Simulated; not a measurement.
## MgI2 (1T monolayer): the gap up the ladder of methods

What gap does each level of theory give for MgI2 (1T monolayer), and in what time?

Main program and level: unnamed code; density functionals, hybrids and G0W0, plane waves, PAW.

This is a report of a sequence of runs, with most program output left out.

## 1. The structure

The cell holds 3 atoms: 1 Mg and 2 I. Cell: a = 4.072 Å, b = 4.072 Å, c = 29.900 Å, α = 90.0°, β = 90.0°, γ = 120.0°. It derives from I2Mg1. Vacuum lies along c.

The structure was relaxed with PBEsol-D3(BJ). The runs that relaxed it are not among those shown. Spin-orbit coupling is left out unless a step names it. The default PAW set here is soft_2. Its files were made with PBE. The Coulomb interaction is cut off across the vacuum.

## 2. PBEsol on the 6×6×1 mesh

Levels along a band path and on the mesh show where this functional puts the band edges.

This step: DFT, PBEsol, plane waves, PAW.

Input file input.yaml:

```yaml
crystal:
  lattice:
    - [4.0722385127, 0.0, 0.0]
    - [-2.0361192563, 3.5266620022, 0.0]
    - [0.0, 0.0, 29.9]
  atoms:
    - { symbol: Mg, position: [0.0, 0.0, 0.5] }
    - { symbol: I, position: [0.3333333333, 0.6666666667, 0.5561655048] }
    - { symbol: I, position: [0.6666666667, 0.3333333333, 0.4438344952] }
  periodic: [true, true, false]
kpoints:
  mp_grid: { grid: [6, 6, 1] }
  band_path:
    path:
      - [0, 0, 0]
      - [0.5, 0, 0]
      - [0.3333333333333, 0.3333333333333, 0]
      - [0, 0, 0]
    npoints: 10
hamiltonian:
  xc: pbesol
scf:
  occupations: { method: fermi_dirac, width: 0.02 }
  n_extra_bands: 5
output:
  eigenvalues: true
  forces: true
  stress: true
  write_density: true
  write_potential: true
  elf: true
  volumetric_format: npy
```

Started as:

```console
$ dft run input.yaml --threads 8 --pin off --max-ram 17510MiB --backend cpu --events-out ev --progress --plain --runs-dir out
```

Elapsed: 2.6 s, on 8 threads of Arm Neoverse V1, shared host; peak memory 0.83 GiB.

Numbers from this step:

- filled bands: 22
- gap: 3.586 eV
- valence top at: Γ
- conduction bottom at: M
- least direct gap: 4.123 eV
- cell height: 29.9 Å
- thickness between outer atoms: 3.359 Å
- ionisation potential (top face): 6.273 eV
- electron affinity (top face): 2.687 eV

Over mesh and path the gap is 3.586 eV, from k = Γ to k = (0.500, 0.000, 0.000). The least direct gap found is 4.123 eV, at k = (0.500, 0.000, 0.000).

## 3. PBEsol+SOC on the 6×6×1 mesh

This run has two-component orbitals with spin-orbit coupling.

This step: DFT, PBEsol with spin-orbit coupling, plane waves, PAW.

input.yaml, the sections that differ from step 2:

```yaml
kpoints:
  mp_grid: { grid: [6, 6, 1] }
  band_path:
    path: [[0.0, 0.0, 0.0], [0.5, 0.0, 0.0], [0.3333333333, 0.3333333333, 0.0]]
    npoints: 1
scf:
  occupations: { method: fixed }
  n_extra_bands: 10
magnetization:
  noncollinear: true
  spin_orbit: true
output:
  eigenvalues: true
  forces: true
  stress: true
# crystal, hamiltonian: as in step 2
```

It took 9.3 s on 8 threads; peak memory 2 GiB; 68 s of CPU time.

Numbers from this step:

```yaml
gap: 3.222 eV
valence_top_at: Γ
conduction_bottom_at: M
least_direct_gap: 3.764 eV
cell_height: 29.9 Å
thickness_between_outer_atoms: 3.359 Å
ionisation_potential_top_face: 5.899 eV
electron_affinity_top_face: 2.677 eV
```

Over mesh and listed points the gap is 3.222 eV, from k = Γ to k = (0.500, 0.000, 0.000). The least direct gap found is 3.764 eV, at k = Γ. PBEsol+SOC against PBEsol: 3.222 − 3.586 = −0.364 eV, with the same mesh, set of files (read in its fully relativistic form for the spin-orbit run) and cutoff, and both edges at the same k points. The spin-orbit run sees mesh and listed points alone, so its gap is an upper bound: the coupling can move an edge off these points, and the change over the zone, its sign included where it is small, is not known.

## 4. HSE06 on the 3×3×1 mesh

HSE06 mixes in a quarter of exact exchange at short range.

This step: DFT, HSE06, plane waves, PAW.

input.yaml: that of step 3 with these lines changed.

```diff
@@ -11,3 +11,3 @@
 kpoints:
-  mp_grid: { grid: [6, 6, 1] }
+  mp_grid: { grid: [3, 3, 1] }
   band_path:
@@ -16,12 +16,7 @@
 hamiltonian:
-  xc: pbesol
+  xc: hse06
 scf:
   occupations: { method: fixed }
-  n_extra_bands: 10
-magnetization:
-  noncollinear: true
-  spin_orbit: true
+  n_extra_bands: 5
 output:
   eigenvalues: true
-  forces: true
-  stress: true
```

Wall time 22 s (8 threads); peak memory 2.7 GiB.

Numbers from this step:

```
gap                             : 4.598 eV
valence top at                  : Γ
conduction bottom at            : M
least direct gap                : 5.166 eV
ionisation potential (top face) : 6.887 eV
electron affinity (top face)    : 2.289 eV
exact-exchange fraction         : 0.25
```

Over mesh and listed points the gap is 4.598 eV, from k = Γ to k = (0.500, 0.000, 0.000). The least direct gap found is 5.166 eV, at k = (0.500, 0.000, 0.000). On the 3×3×1 mesh alone the same run gives 5.104 eV, so that mesh misses an edge of HSE06: 5.104 − 4.598 = +0.506 eV. HSE06 against PBEsol: 4.598 − 3.586 = +1.012 eV. The runs also differ in mesh (6×6×1 and 3×3×1), so how much of this comes from the functional alone is not known.

## 5. G0W0@PBEsol, 3×3×1 mesh, 510 empty bands, screening to 65 eV

G0W0 replaces the xc potential by a self-energy built once from the orbitals of the start. Levels are corrected in the window of bands that the input names, at points of the mesh.

This step: G0W0 on PBEsol, plane waves, PAW.

input.yaml: that of step 4 with these lines changed.

```diff
@@ -12,11 +12,12 @@
   mp_grid: { grid: [3, 3, 1] }
-  band_path:
-    path: [[0.0, 0.0, 0.0], [0.5, 0.0, 0.0], [0.3333333333, 0.3333333333, 0.0]]
-    npoints: 1
 hamiltonian:
-  xc: hse06
+  xc: pbesol
 scf:
   occupations: { method: fixed }
-  n_extra_bands: 5
-output:
-  eigenvalues: true
+  convergence: { dr2_threshold: 1.0e-10 }
+gw:
+  n_empty_bands: 510
+  ecut_chi: 65.0
+  qp_bands: [v2, c2]
+  qp_kpoints: band_edges
+  screening: { model: contour_deformation }
```

Run time: 31 s. Hardware: 8 threads; peak memory 2.7 GiB; 3.6 min of CPU time.

This step gave:

* bands summed: 532
* plane waves in the screening matrix: 525
* G0W0 gap over the corrected points: 6.033 eV
* k of the valence top: 0, 0, 0
* k of the conduction bottom: 0, 0.3333, 0
* starting gap on the mesh: 4.038 eV
* Z at the valence top: 0.7883
* Z at the conduction bottom: 0.8068
* least direct G0W0 gap over the corrected points: 6.088 eV

Over all 3 irreducible mesh points the G0W0 gap is 6.033 eV, from k = Γ to k = (0.000, 0.333, 0.000). The PBEsol gap of this run on the mesh is 4.038 eV. The two states that bound the G0W0 gap lie that far apart at the start, so the correction of the gap is 6.033 − 4.038 = +1.995 eV.

## 6. The ladder

Each gap is the least one over the points named; times are wall times on shared hosts, not benchmarks. A G0W0 time includes the run's own self-consistent start. Runs with listed points see these and the mesh alone, so an edge that moves elsewhere is missed. Rows marked * are further runs, not shown as steps, whose inputs differ from the G0W0 step on the same start in the columns given; solver thresholds can differ too.

```csv
level,mesh,"files, cutoff","bands summed, screening",points,gap (eV),valence top,conduction bottom,least direct gap (eV),time
PBEsol,6×6×1,"soft_2 PAW, 420 eV",-,mesh and path,3.586,Γ,"(0.500, 0.000, 0.000)",4.123,2.6 s
PBEsol+SOC,6×6×1,"soft_2 PAW, 420 eV",-,mesh and listed points,3.222,Γ,"(0.500, 0.000, 0.000)",3.764,9.3 s
HSE06,3×3×1,"soft_2 PAW, 420 eV",-,mesh and listed points,4.598,Γ,"(0.500, 0.000, 0.000)",5.166,22 s
G0W0@PBEsol*,3×3×1,"soft_2 PAW, 420 eV","232, 36 eV",all 3 irreducible mesh points,5.887,Γ,Γ,5.887,7.6 s
G0W0@PBEsol,3×3×1,"soft_2 PAW, 420 eV","532, 65 eV",all 3 irreducible mesh points,6.033,Γ,"(0.000, 0.333, 0.000)",6.088,31 s
```

## 7. Results

```yaml
pbesol_over_mesh_and_path: 3.586 eV
pbesol_soc_over_mesh_and_listed_points: 3.222 eV
hse06_over_mesh_and_listed_points: 4.598 eV
g0w0_pbesol_532_bands_3x3x1_over_all_3_irreducible_mesh_points: 6.033 eV
known_limits: finite bands, screening cutoff and k mesh; no spin-orbit coupling in G0W0; screening cutoff under 40 eV in some runs
```

In words: The rows run from 3.222 eV (PBEsol+SOC) to 6.033 eV (G0W0@PBEsol (532 bands, 3×3×1)). They differ in mesh, bands and screening cutoff of G0W0 and the points over which the gap was sought as well as in level, so only pairs that share these are like for like. PBEsol+SOC against PBEsol: 3.222 − 3.586 = −0.364 eV, with the same mesh, set of files (read in its fully relativistic form for the spin-orbit run) and cutoff, and both edges at the same k points. The spin-orbit run sees mesh and listed points alone, so its gap is an upper bound: the coupling can move an edge off these points, and the change over the zone, its sign included where it is small, is not known. G0W0@PBEsol (532 bands, 3×3×1) moves the gap of its own start on the mesh by 6.033 − 4.038 = +1.995 eV, between the same two levels. Over mesh and path, PBEsol puts the conduction bottom at k = (0.500, 0.000, 0.000), where no G0W0 correction was computed. The G0W0 gap over the whole zone is therefore not known from this run; at its settings it can only be equal to or under the 6.033 eV found, and no correction is carried over from another point. For the start itself the gap is 3.586 eV over mesh and path and 4.038 eV on the mesh of the G0W0 run, in runs that differ in mesh (6×6×1 and 3×3×1). What spin-orbit coupling does to the G0W0 levels was not computed, so no sum with the G0W0 gap is formed. For G0W0@PBEsol: from 232 bands and 36 eV to 532 bands and 65 eV the gap moves by 6.033 − 5.887 = +0.146 eV; bands and screening cutoff rise together, so their parts are not told apart. The states that bound the gap change along the series, so no limit is drawn and it is not known. The G0W0 runs are scalar-relativistic. No pair of G0W0 runs that differ in the mesh alone is shown (3×3×1 is a supercell whose nearest images lie 12 Å apart), so the error from the mesh is not known here. G0W0 is shown with one set of atomic data (soft_2 PAW), so the error from the files is not known here. A screening cutoff under 40 eV is crude: G0W0@PBEsol with 232 bands at 36 eV.

[Paths, hosts, dates, memory and timing lines, banners, echoed tables and standing remarks are left out of the program output.]

[Logs are printed without paths, hosts, clocks, repeated set-up lines and the standing remarks that a program may print on its own settings, such as how far it seeks lower states.]

[Runs of the session that timed out or met a known fault of the program may be left out.]

[Cells called generated may have been cut or substituted from an entry of the Crystallography Open Database or the Materials Project.]

[Hosts, paths, dates, database ids (printed as entryN), source tags and the programs' standing remarks are cut or masked in the printed files.]
